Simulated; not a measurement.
# Scatterers in a linear C chain

Wanted: T(E), conductance and thermopower of the chain with each of a few defects.

Main program and level: unnamed code; DFT RPBE, plane waves, PAW; relaxation of a chain's period, in the first sound run; inputs show where later runs differ.

## 1. Set-up

The cell holds 1 atom: 1 C. Its edges and angles: a = 7.500 Å, b = 7.500 Å, c = 1.414 Å, α = 90.0°, β = 90.0°, γ = 90.0°. Vacuum lies along a and b. The structure's axis is c.

## 2. The relaxed wire

Band widths follow the bond lengths, so the chain is relaxed first. The atoms and the third cell vector are free; the box across stays fixed as vacuum. Moments are seeded so that a magnetic state can form if it lies lower. A Fermi-Dirac smearing is set since the result may be a metal. The pressure printed is a third of the stress's trace over the whole box, vacuum included; only the stress along the axis is relaxed.

Input file input.yaml:

```yaml
crystal:
  lattice:
    - [7.5, 0.0, 0.0]
    - [0.0, 7.5, 0.0]
    - [0.0, 0.0, 1.4136]
  atoms:
    - { symbol: C, position: [0.5, 0.5, 0.0], spin: 0.3 }
magnetization:
  spin_polarized: true
kpoints:
  mp_grid: { grid: [1, 1, 57] }
scf:
  occupations: { method: fermi_dirac, width: 0.05 }
hamiltonian:
  xc: rpbe
relax:
  cell: { fix: [a, b, alpha, beta, gamma] }
  max_steps: 60
```

Run with:

```console
$ dft run input.yaml --threads 4 --pin off --max-ram 8192MiB --backend cpu --events-out ev --progress --plain --runs-dir out
```

Numbers of over 12 decimals in the logs are rounded to 6 here.

The log of the run:

```text
Engine: dft, x86_64-unknown-linux-gnu
Pseudopotentials: kind: paw
Pseudopotential: C, paw, valence charge 4, recommended cutoff 420 eV (normal), C.paw
Functional definition: RPBE
  parameter kappa = 0.804
  parameter beta = 0.066725
  exchange = rpbe_x(kappa = kappa, mu = beta*pi^2/3)
  correlation = pbe_c(beta = beta)
Crystal: 1 atoms, lattice volume = 79.515 Å³
Basis set: ecut = 420 eV, 1581 PW (Γ), exchange–correlation on 108×108×20 points (8 copies of the dense FFT grid, shifted against one another)
Bands: 7, of which v1, the nominal top of the filled ones, is band 2 counted from 1 (1 counted from 0)
Symmetry: 16 space group operations
Space group: P4/mmm (ITA 123), of the structure as read, at distance tolerance 4.3e-5 Å
Magnetic group: BNS 123.339 (UNI 999), of the structure as read, at distance tolerance 4.3e-5 Å
k-points: 29 of 57
Non-local potential: C, projectors of the file, l = 0: 2, l = 1: 2, l = 2: 1
PAW form: soft (Blöchl's): semilocal exchange-correlation on the pseudo side does not see the compensation charge
PAW frozen core: C, regenerated for the run's functional, and the local potential with it (the file was generated under x = pbe(κ = 0.804, μ = 0.219515), c = pbe(β = 0.066725))
PAW one-centre angular grid: C, 110 points (default); XC on 64 Gauss nodes
Initial density: superposition of atomic densities (neutral atoms: chi_scale 0, normalization atom)
Starting moments: Σ|m| = 0.3 μB on 1 of 1 site
Initial wavefunctions: pseudopotential atomic-orbital guess
Functional: x = rpbe, c = pbe(β = 0.066725)
SCF iter   1: F=—  HF=-251.133763 eV  |F-HF|=—  |Δ(HF+E_count)|=         —  Δρ=1.97e-2 (↑1.32e-2 ↓1.97e-2)  dr2=7.22e-1  dr2_m=2.93e-2  M=0.042 μB ∫|m|=0.044 μB  β_m=0.30  ethr=3.10e-3  ⟨swp⟩=6.3  Hψ=3240  notcnv=0
preconditioner: auto → none  [insulator: Δε(μ)=0.443 eV  Ē_g=16.022 eV  σ=0.050 eV  W_gap=0.55  n_scr=8 (ndim 8)  ℏωp=7.2 eV  f_vac=0.680  D(μ)=0.42/eV (n_scr^D=4)  ε∞_Penn≈1.2]
SCF iter   2: F=—  HF=-250.938521 eV  |F-HF|=—  |Δ(HF+E_count)|=   1.95e-1  Δρ=1.21e-2 (↑8.27e-3 ↓1.21e-2)  dr2=2.14e-1  dr2_m=1.57e-2  M=0.036 μB ∫|m|=0.037 μB  β_m=0.30  ethr=3.10e-3  ⟨swp⟩=3.0  Hψ=1234  notcnv=0  defer=31
SCF iter   3: F=—  HF=-250.872815 eV  |F-HF|=—  |Δ(HF+E_count)|=   6.57e-2  Δρ=4.55e-3 (↑4.55e-3 ↓3.73e-3)  dr2=8.24e-3  dr2_m=7.97e-3  M=0.034 μB ∫|m|=0.035 μB  β_m=0.30  ethr=3.10e-3  ⟨swp⟩=2.2  Hψ=727  notcnv=0  defer=31
SCF iter   4: F=—  HF=-250.876188 eV  |F-HF|=—  |Δ(HF+E_count)|=   3.37e-3  Δρ=2.62e-3 (↑2.14e-3 ↓2.62e-3)  dr2=5.49e-4  dr2_m=4.04e-3  M=0.033 μB ∫|m|=0.033 μB  β_m=0.30  ethr=2.06e-4  ⟨swp⟩=2.8  Hψ=714  notcnv=0  defer=43
SCF iter   5: F=—  HF=-250.877745 eV  |F-HF|=—  |Δ(HF+E_count)|=   1.56e-3  Δρ=1.74e-3 (↑1.74e-3 ↓1.72e-3)  dr2=5.71e-6  dr2_m=2.18e-3  M=0.030 μB ∫|m|=0.030 μB  β_m=0.30  ethr=1.37e-5  ⟨swp⟩=2.7  Hψ=577  notcnv=0  defer=43
SCF iter   6: F=—  HF=-250.878695 eV  |F-HF|=—  |Δ(HF+E_count)|=   9.50e-4  Δρ=1.30e-3 (↑1.29e-3 ↓1.30e-3)  dr2=7.71e-7  dr2_m=1.22e-3  M=0.027 μB ∫|m|=0.027 μB  β_m=0.30  ethr=1.43e-7  ⟨swp⟩=2.1  Hψ=751  notcnv=0  defer=43
SCF iter   7: F=—  HF=-250.879226 eV  |F-HF|=—  |Δ(HF+E_count)|=   5.31e-4  Δρ=9.94e-4 (↑9.94e-4 ↓9.94e-4)  dr2=3.77e-9  dr2_m=7.20e-4  M=0.024 μB ∫|m|=0.024 μB  β_m=0.30  ethr=1.93e-8  ⟨swp⟩=2.2  Hψ=506  notcnv=0  defer=43
Mixer restart at iter 7: flushing history
spin-set hold released at iteration 7 (site moments contracting): the magnetisation degrees of freedom join the quasi-Newton model from the next iteration; the mixer history was flushed
SCF iter   8: F=—  HF=-250.879542 eV  |F-HF|=—  |Δ(HF+E_count)|=   3.16e-4  Δρ=7.77e-4 (↑7.77e-4 ↓7.77e-4)  dr2=1.81e-9  dr2_m=4.40e-4  M=0.021 μB ∫|m|=0.021 μB  β_m=0.60  ethr=9.43e-11  ⟨swp⟩=3.3  Hψ=635  notcnv=0  defer=43
SCF iter   9: F=—  HF=-250.880099 eV  |F-HF|=—  |Δ(HF+E_count)|=   5.56e-4  Δρ=1.77e-4 (↑1.77e-4 ↓1.77e-4)  dr2=5.77e-11  dr2_m=2.28e-5  M=0.007 μB ∫|m|=0.007 μB  β_m=0.82  ethr=4.53e-11  ⟨swp⟩=4.1  Hψ=836  notcnv=0  defer=43
SCF iter  10: F=—  HF=-250.880134 eV  |F-HF|=—  |Δ(HF+E_count)|=   3.56e-5  Δρ=3.86e-5 (↑3.85e-5 ↓3.86e-5)  dr2=4.55e-11  dr2_m=1.08e-6  M=0.001 μB ∫|m|=0.001 μB  β_m=0.91  ethr=1.44e-12  ⟨swp⟩=4.9  Hψ=802  notcnv=0  defer=43
SCF iter  11: F=—  HF=-250.880136 eV  |F-HF|=—  |Δ(HF+E_count)|=   2.10e-6  Δρ=3.49e-6 (↑3.49e-6 ↓3.33e-6)  dr2=4.73e-11  dr2_m=8.49e-9  M=-0.000 μB ∫|m|=0.000 μB  β_m=0.96  ethr=1.14e-12  ⟨swp⟩=4.6  Hψ=979  notcnv=0
SCF iter  12: F=—  HF=-250.880136 eV  |F-HF|=—  |Δ(HF+E_count)|=   1.20e-8  Δρ=4.53e-7 (↑4.53e-7 ↓3.55e-7)  dr2=3.94e-11  dr2_m=1.15e-10  M=0.000 μB ∫|m|=0.000 μB  β_m=0.83  ethr=1.14e-12  ⟨swp⟩=3.0  Hψ=798  notcnv=0
SCF iter  13: F=—  HF=-250.880136 eV  |F-HF|=—  |Δ(HF+E_count)|=  2.33e-10  Δρ=1.13e-7 (↑8.21e-8 ↓1.13e-7)  dr2=3.65e-12  dr2_m=6.50e-12  M=0.000 μB ∫|m|=0.000 μB  β_m=0.73  ethr=1.00e-12  ⟨swp⟩=2.0  Hψ=680  notcnv=0
SCF iter  14: F=-250.880136 eV  HF=-250.880136 eV  |F-HF|=1.99e-13  |Δ(HF+E_count)|=  1.33e-11  Δρ=1.89e-8 (↑1.65e-8 ↓1.89e-8)  dr2=2.15e-14  dr2_m=2.23e-13  M=0.000 μB ∫|m|=0.000 μB  ethr=1.00e-12  ⟨swp⟩=2.0  Hψ=633  notcnv=0
WARN: the starting moments were not kept: the SCF closed with an absolute magnetisation of 8.7e-7 μB, where they sum to 0.3 μB in size (1 site). That is at most 0.1 of that sum. Measured as dr2_m measures the in/out step, that magnetisation stands 3.8e-13 eV from none, at or under the dr2_threshold of 1.0e-7 eV: it is no larger than a step whose dr2_m would equal this threshold. The system may hold no moment; this SC [...]
SCF 1 converged in 14 iterations: F = -250.880136 eV  dr2 = 2.15e-14
  greatest PAW one-centre occupation: 0.631 electrons in one spin orbital (limit 2), on the C atom at site 0 (counted from 0), in its partial waves of l = 0
relax step   1: F+E_penalty+E_count = -250.88013638 eV  Δ(F+E_penalty+E_count) = +0.000e0 eV  max|allowed force component| = 0.000e0 eV/Å  Δτ_max = 0.0000 Å  P = -6.378 GPa  Ω = 79.515 Å³  fix = [a, b, alpha, beta, gamma]  reactions: a +0.021, b +0.021 GPa  (14 SCF iters, dr2 threshold 1.00e-7 eV, accepted)
Crystal: 1 atoms, lattice volume = 75.639 Å³
Basis set: ecut = 420 eV, 1501 PW (Γ), exchange–correlation on 108×108×20 points (8 copies of the dense FFT grid, shifted against one another)
Initial density: handed on by an earlier stage of this run
Starting moments: Σ|m| = 0.3 μB on 1 of 1 site; this step starts from the density that it was given
Initial wavefunctions: those handed on with the density
iter 1 solved again at ethr=1.70e-3 eV; its pass at ethr=3.10e-3 eV (dr2=6.80e-2 eV) is discarded
[...]
iter 6 did not close the SCF: its close was put off for a magnetic moment that had not settled (scf_convergence_deferred on its scf_iter line)
SCF iter   6: F=-251.357437 eV  HF=-251.357437 eV  |F-HF|=1.62e-8  |Δ(HF+E_count)|=   4.90e-7  Δρ=6.35e-6 (↑4.37e-6 ↓6.35e-6)  dr2=4.60e-9  dr2_m=1.64e-8  M=0.000 μB ∫|m|=0.000 μB  β_m=0.96  ethr=3.19e-10  ⟨swp⟩=4.2  Hψ=950  notcnv=0
iter 7 did not close the SCF: its close was put off for a magnetic moment that had not settled (scf_convergence_deferred on its scf_iter line)
SCF iter   7: F=-251.357437 eV  HF=-251.357437 eV  |F-HF|=8.15e-11  |Δ(HF+E_count)|=   3.49e-8  Δρ=7.06e-7 (↑7.06e-7 ↓4.12e-7)  dr2=1.44e-10  dr2_m=1.45e-10  M=0.000 μB ∫|m|=0.000 μB  β_m=0.94  ethr=1.15e-10  ⟨swp⟩=1.6  Hψ=1174  notcnv=0
SCF iter   8: F=-251.357437 eV  HF=-251.357437 eV  |F-HF|=3.98e-13  |Δ(HF+E_count)|=  2.63e-10  Δρ=7.69e-8 (↑7.69e-8 ↓2.93e-8)  dr2=2.19e-12  dr2_m=9.13e-13  M=0.000 μB ∫|m|=0.000 μB  ethr=3.60e-12  ⟨swp⟩=1.0  Hψ=1101  notcnv=0
the starting moments were not kept: the SCF closed with an absolute magnetisation of 1.1e-6 μB, where they sum to 0.3 μB in size (1 site). That is at most 0.1 of that sum. Measured as dr2_m measures the in/out step, that magnetisation stands 8.1e-13 eV from none, at or under the dr2_threshold of 1.0e-7 eV: it is no larger than a step whose dr2_m would equal this threshold.
SCF 3 converged in 8 iterations: F = -251.357437 eV  dr2 = 2.19e-12
  greatest PAW one-centre occupation: 0.701 electrons in one spin orbital (limit 2), on the C atom at site 0 (counted from 0), in its partial waves of l = 0
relax step   3: F+E_penalty+E_count = -251.35743667 eV  Δ(F+E_penalty+E_count) = -1.093e-1 eV  max|allowed force component| = 0.000e0 eV/Å  Δτ_max = 0.0000 Å  P = +0.835 GPa  Ω = 71.762 Å³  energy of the carried Pulay correction = +1.973e-3 eV  fix = [a, b, alpha, beta, gamma]  reactions: a +0.033, b +0.033 GPa  (8 SCF iters, dr2 threshold 1.00e-7 eV, accepted)
[...]
relax step   4: F+E_penalty+E_count = -251.36195796 eV  Δ(F+E_penalty+E_count) = -4.521e-3 eV  max|allowed force component| = 0.000e0 eV/Å  Δτ_max = 0.0000 Å  P = +0.010 GPa  Ω = 72.394 Å³  energy of the carried Pulay correction = +1.801e-3 eV  fix = [a, b, alpha, beta, gamma]  reactions: a +0.033, b +0.033 GPa  (7 SCF iters, dr2 threshold 1.00e-7 eV, accepted)
[...]
relax step   5: F+E_penalty+E_count = -251.36087092 eV  Δ(F+E_penalty+E_count) = +1.087e-3 eV  max|allowed force component| = 0.000e0 eV/Å  Δτ_max = 0.0000 Å  P = -0.010 GPa  Ω = 72.394 Å³  fix = [a, b, alpha, beta, gamma]  reactions: a +0.016, b +0.016 GPa  stress off target by 6.12e-2 GPa on what of the cell is left free  SCF on the basis re-selected at this cell (its energy is not comparable with the rows above)  (5 SCF iters)
[...]
relax step   6: F+E_penalty+E_count = -251.36087879 eV  Δ(F+E_penalty+E_count) = -7.872e-6 eV  max|allowed force component| = 0.000e0 eV/Å  Δτ_max = 0.0000 Å  P = +0.010 GPa  Ω = 72.378 Å³  energy of the carried Pulay correction = +4.798e-6 eV  fix = [a, b, alpha, beta, gamma]  reactions: a +0.016, b +0.016 GPa  (6 SCF iters, dr2 threshold 9.37e-9 eV, accepted)
iter 1 solved again at ethr=7.30e-8 eV; its pass at ethr=3.10e-3 eV (dr2=2.92e-6 eV) is discarded
SCF iter   1: F=—  HF=-251.360877 eV  |F-HF|=—  |Δ(HF+E_count)|=         —  Δρ=2.39e-7 (↑2.39e-7 ↓2.33e-7)  dr2=2.51e-11  dr2_m=1.30e-13  M=0.000 μB ∫|m|=0.000 μB  β_m=0.30  ethr=7.30e-8  ⟨swp⟩=3.3  Hψ=4391  notcnv=0
eigensolver tolerance schedule: the retry pair's looser diagonalisation over-reported the residual by 116205.13 of it (diagonalisation noise at an unbounded share of the residual, at the tolerance the schedule requests for it); recorded, not acted on — ethr = c·dr2/N_el stays at c = 1.0e-1
preconditioner: auto → none  [insulator: Δε(μ)=0.738 eV  Ē_g=19.003 eV  σ=0.050 eV  W_gap=0.75  n_scr=12 (ndim 8)  ℏωp=8.7 eV  f_vac=0.732  D(μ)=0.53/eV (n_scr^D=4)  ε∞_Penn≈1.2]
SCF iter   2: F=—  HF=-251.360878 eV  |F-HF|=—  |Δ(HF+E_count)|=   6.00e-7  Δρ=1.74e-7 (↑1.71e-7 ↓1.74e-7)  dr2=1.07e-11  dr2_m=1.39e-13  M=0.000 μB ∫|m|=0.000 μB  β_m=0.32  ethr=1.00e-12  ⟨swp⟩=3.3  Hψ=658  notcnv=0
SCF iter   3: F=-251.360878 eV  HF=-251.360878 eV  |F-HF|=3.66e-11  |Δ(HF+E_count)|=  3.65e-11  Δρ=1.22e-7 (↑1.19e-7 ↓1.22e-7)  dr2=4.48e-12  dr2_m=1.00e-13  M=0.000 μB ∫|m|=0.000 μB  ethr=1.00e-12  ⟨swp⟩=4.4  Hψ=969  notcnv=0
the starting moments were not kept: the SCF closed with an absolute magnetisation of 4.5e-7 μB, where they sum to 0.3 μB in size (1 site). That is at most 0.1 of that sum. Measured as dr2_m measures the in/out step, that magnetisation stands 1.2e-13 eV from none, at or under the dr2_threshold of 1.0e-11 eV: it is no larger than a step whose dr2_m would equal this threshold.
SCF 7 converged in 3 iterations: F = -251.360878 eV  dr2 = 4.48e-12
relax step   7: F+E_penalty+E_count = -251.36087757 eV  Δ(F+E_penalty+E_count) = +1.227e-6 eV  max|allowed force component| = 0.000e0 eV/Å  Δτ_max = 0.0000 Å  P = +0.010 GPa  Ω = 72.378 Å³  fix = [a, b, alpha, beta, gamma]  reactions: a +0.016, b +0.016 GPa  stress off target by 1.59e-3 GPa on what of the cell is left free  SCF on the basis re-selected at this cell (its energy is not comparable with the rows above)  (3 SCF iters)
basis re-selected at this cell: Δ(F+E_penalty+E_count) = +1.227e-6 eV, ΔP = +0.000 GPa vs the last step (what re-selecting the basis moved, of the pressure what is left beyond the Pulay correction that the steps carried, after the strain that the cell walked since its last selection, with what the two solves' SCF thresholds leave and, on support functions, any second-order correction that the steps lacked; it is no measure of the basis error at this ecutwfc). This SCF's stress stands 1.59e-3 GPa from its target on what of the cell is left free (relax.cell.stress_tol is 5.00e-2 GPa) and its largest allowed force component is 0.00e0 eV/Å (relax.f_tol is 1.00e-2 eV/Å): [rest of the remark cut]
SCF converged after 3 iterations
Magnetization: 0.0000 μB (2.0000 up, 2.0000 down)
Absolute magnetization: 0.0000 μB (∫|ρ↑−ρ↓|, with the PAW one-centre terms)
Spin contamination: 0.0000 ħ² per cell (⟨S²⟩ above its minimum at these occupations)
Per-site moments (μB) at R_I (Å): [(1.4184051357355866e-7, 0.530775)]
Free energy (F): -251.360878 eV
Harris-Foulkes:  -251.360878 eV  (|F-HF|=3.66e-11)
Internal energy: -251.356931 eV  (E = F + TS)
E sigma→0 (E₀):  -251.358904 eV
Entropy (-TS):   -0.003946 eV (-3.946 meV/atom)
Fermi energy:    -3.858382 eV
--- Per-component energies (eV) ---
  E_band       = -47.991396
  E_kinetic    = 88.162844
  E_local      = -459.813232  (includes V_loc(G=0)·N_el)
  E_nonlocal   = 27.198636
  E_hartree    = 180.253738
  E_xc         = -46.862544
  E_vxc        = -57.633364  (∫ρ·V_xc dr)
  E_paw        = -100.504069  (= ΣΔE_a)
  E_vpaw       = -6.413779  (= ΣTr[D̂ρ^β])
  E_aug_tail   = 0.000008  (compensation charges beyond the density's cutoff)
  E_ewald      = 60.222501
  E_core_change = -0.014814  (= ΣΔE_core)
  E_smearing   = -0.003946  (= −TS)
  E_closure    = -0.000000  (closes the sum)
  Σ components = -251.360878   (vs F -251.360878, Δ=0.00e0)
--- Forces (eV/Å), atoms counted from 1 ---
  atom   1  C      0.00000000     0.00000000     0.00000000
  max |Σ_I F_I| component: 1.26e-29 eV/Å
--- Stress (GPa, compression-positive) ---
        0.015568       0.000000       0.000000
        0.000000       0.015568       0.000000
        0.000000       0.000000      -0.001595
  P = ⅓ Tr σ = 0.0098 GPa (0.098 kbar)
--- Relaxed structure (5 steps of the walk, 5 accepted, 2 SCFs on fresh bases) ---
  F+E_penalty+E_count = -251.36087757 eV   max|allowed force component| = 0.000e0 eV/Å   (the final SCF, on the basis selected at the relaxed cell)
  cell:  # Å, volume = 72.3784 Å³
    - [7.5, 0.0, 0.0]
    - [0.0, 7.5, 0.0]
    - [0.0, 0.0, 1.286728]
  atoms:
    - { symbol: C, position: [0.5, 0.5, 0.0] }
```

Wall time 3.3 s (4 threads of AMD EPYC 9R14 (Zen 4), shared host); peak memory 0.37 GiB.

Step by step:

```tsv
step	energy less that of the first step (eV)	largest force component (eV/Å)	pressure (GPa)	volume (Å³)
1	0.0000	0.0000	-6.38	79.52
2	-0.3680	0.0000	-3.50	75.64
3	-0.4773	0.0000	0.84	71.76
4	-0.4818	0.0000	0.01	72.39
5*	-0.4807	0.0000	-0.01	72.39
6	-0.4807	0.0000	0.01	72.38
7*	-0.4807	0.0000	0.01	72.38
```

Relaxation steps marked * repeat the geometry before them on a plane-wave basis chosen anew for their cell, so energy and pressure can jump there.

```tsv
cell as run	before	after	change
c (Å)	1.414	1.287	-9.0 %
```

Final coordinates:

```xyz
1
Lattice="7.5000 0.0000 0.0000 0.0000 7.5000 0.0000 0.0000 0.0000 1.2867" Properties=species:S:1:pos:R:3
C     3.7500    3.7500    0.0000
```

This step gave:

| Property | Result |
| --- | --- |
| energy at zero smearing | -251.3589 eV |
| cell length along the wire | 1.287 Å |

The cell's length comes to 1.287 Å with no moment.

## 3. Bands of the perfect wire

This step: DFT RPBE, plane waves, PAW; channels and complex bands of a perfect chain.

At the relaxed period the Bloch states of the perfect chain are found at each energy: those that move forward count the open channels, and those that decay describe how a disturbance dies away inside the wire itself. An energy step of 0.035 eV is under the 0.039 eV that the program asks for its thermal average at 300 K.

input.yaml, the sections that differ from step 2:

```yaml
crystal:
  lattice:
    - [7.5, 0.0, 0.0]
    - [0.0, 7.5, 0.0]
    - [0.0, 0.0, 1.2867277141]
  atoms:
    - { symbol: C, position: [0.5, 0.5, 0.0] }
kpoints:
  mp_grid: { grid: [1, 1, 63] }
output:
  transmission:
    e_range: [-2, 2]
    de: 0.035
    kmesh: [1, 1]
    reduced_basis: true
    leads: [[0, 0]]
# scf, hamiltonian: as in step 2
# magnetization: removed
# relax: removed
```

The log of the run:

```text
[...]
Crystal: 1 atoms, lattice volume = 72.378 Å³
Basis set: ecut = 420 eV, 1405 PW (Γ)
Bands: 6, of which v1, the nominal top of the filled ones, is band 2 counted from 1 (1 counted from 0)
Symmetry: 16 space group operations
[...]
k-points: 32 of 63
[...]
SCF iter   1: F=—  HF=-251.361700 eV  |F-HF|=—  |Δ(HF+E_count)|=         —  Δρ=2.56e-3  dr2=1.70e-3  ethr=1.77e-3  ⟨swp⟩=5.5  Hψ=1633  notcnv=0
[...]
SCF iter   6: F=-251.361294 eV  HF=-251.361294 eV  |F-HF|=5.95e-11  |Δ(HF+E_count)|=   4.30e-9  Δρ=1.57e-7  dr2=8.54e-12  ethr=4.94e-11  ⟨swp⟩=2.8  Hψ=778  notcnv=0
SCF 1 converged in 6 iterations: F = -251.361294 eV  dr2 = 8.54e-12
[...]
transmission: 2 of 12 steps passed
transmission: 4 of 12 steps passed
[...]
transmission: 12 of 12 steps passed
SCF converged after 6 iterations
Free energy (F): -251.361294 eV
[...]
Internal energy: -251.357723 eV  (E = F + TS)
E sigma→0 (E₀):  -251.359508 eV
Entropy (-TS):   -0.003571 eV (-3.571 meV/atom)
Fermi energy:    -3.622394 eV
[...]
--- Band table (eV; the first three rows and the last of 32) ---
[...]
--- Transmission ---
  basis      : 497 plane waves across, 2 finite elements along
  points     : 1, standing for a mesh of 1 x 1
  filling    : by the input's occupations and mesh, since the crystals that have channels conduct as metals do. If one of these is a semiconductor, that mesh has misplaced its level
  energies   : 115 from -2.000000 to 1.990000 eV about the Fermi level, 0.035000 eV apart; the leads are filled to 0.000000 eV, and channels, transmission and decay are at -0.005000 eV
  crystal 0  : C1, at the sites [0, 0], period 1.2867 Å: whole cells are its period
    offset         : up to 0.0000 Å between an atom of the period and one for which it stands
    filled         : 111.2 meV over the level at which it is neutral
    channels       : 2.000000e0 a spin
    conductance    : 2.7549e14 S/m² at 300 K; may be off by some 0.0 % by where its bands' edges are placed, 0.0 % from the distance to neutral
```

Wall time 2.8 s (4 threads); peak memory 0.39 GiB.

In the SCF lines HF is the Harris–Foulkes energy and dr2 the Hartree energy of the density residual, in eV; the loop may stop once dr2 is under the threshold and the program's other checks hold. Hψ counts applications of the Hamiltonian.

Numbers from this step:

```yaml
energy_at_zero_smearing: -251.3595 eV
channels_at_the_energy_nearest_the_fermi_level_one_spin: 2
conductance_of_the_lead_as_this_run_defines_it: 2.000 G₀
band_gap: 0 eV
```

The open channels of the lead, one spin stays at 2 for energy from -2 to 1.99 eV.

The slowest values at each energy, most degenerate partners merged, listed up to 1.5 1/Å. Table of Im kz of the slowest decaying states by energy, zero at the Fermi level:

```tsv
energy (eV)	decay 1 (Å⁻¹)	decay 2 (Å⁻¹)	decay 3 (Å⁻¹)	decay 4 (Å⁻¹)
-2.000	0.842	1.25	1.45	1.50
-1.790	0.844	1.23	1.43	1.48
-1.615	0.844	1.21	1.42	1.46
-1.405	0.845	1.19	1.40	1.44
-1.195	0.845	1.16	1.38	1.42
-0.985	0.845	1.14	1.36	1.40
-0.810	0.844	1.12	1.34	1.39
-0.600	0.843	1.09	1.32	1.37
-0.390	0.841	1.06	1.30	1.35
-0.215	0.840	1.04	1.28	1.33
-0.005	0.837	1.01	1.26	1.31
0.205	0.834	0.986	1.24	1.29
0.415	0.831	0.957	1.21	1.27
0.590	0.828	0.932	1.19	1.25
0.800	0.823	0.901	1.17	1.23
1.010	0.819	0.869	1.15	1.20
1.185	0.815	0.841	1.13	1.18
1.395	0.807	0.809	1.10	1.16
1.605	0.771	0.803	1.08	1.14
1.815	0.733	0.797	1.05	1.11
```

By hand: the program gives 2.7549 × 10^14 S/m² over the cell's cross-section of 56.25 Å² = 5.625 × 10^-19 m², so one cell conducts 1.550 × 10^-4 S. Divided by G0 = 2e²/h = 7.748 × 10^-5 S this is 2.00 G0, a resistance of 6.45 kΩ.

At the computed energy nearest the Fermi level there are 2 channels a spin, and the thermal average gives 2.00 G₀.

(Continued in part 2 of 5.)

[Logs are printed without paths, hosts, clocks, repeated set-up lines and the standing remarks that a program may print on its own settings, such as how far it seeks lower states.]

[Hosts, paths, dates, database ids (printed as entryN), source tags and the programs' standing remarks are cut or masked in the printed files.]
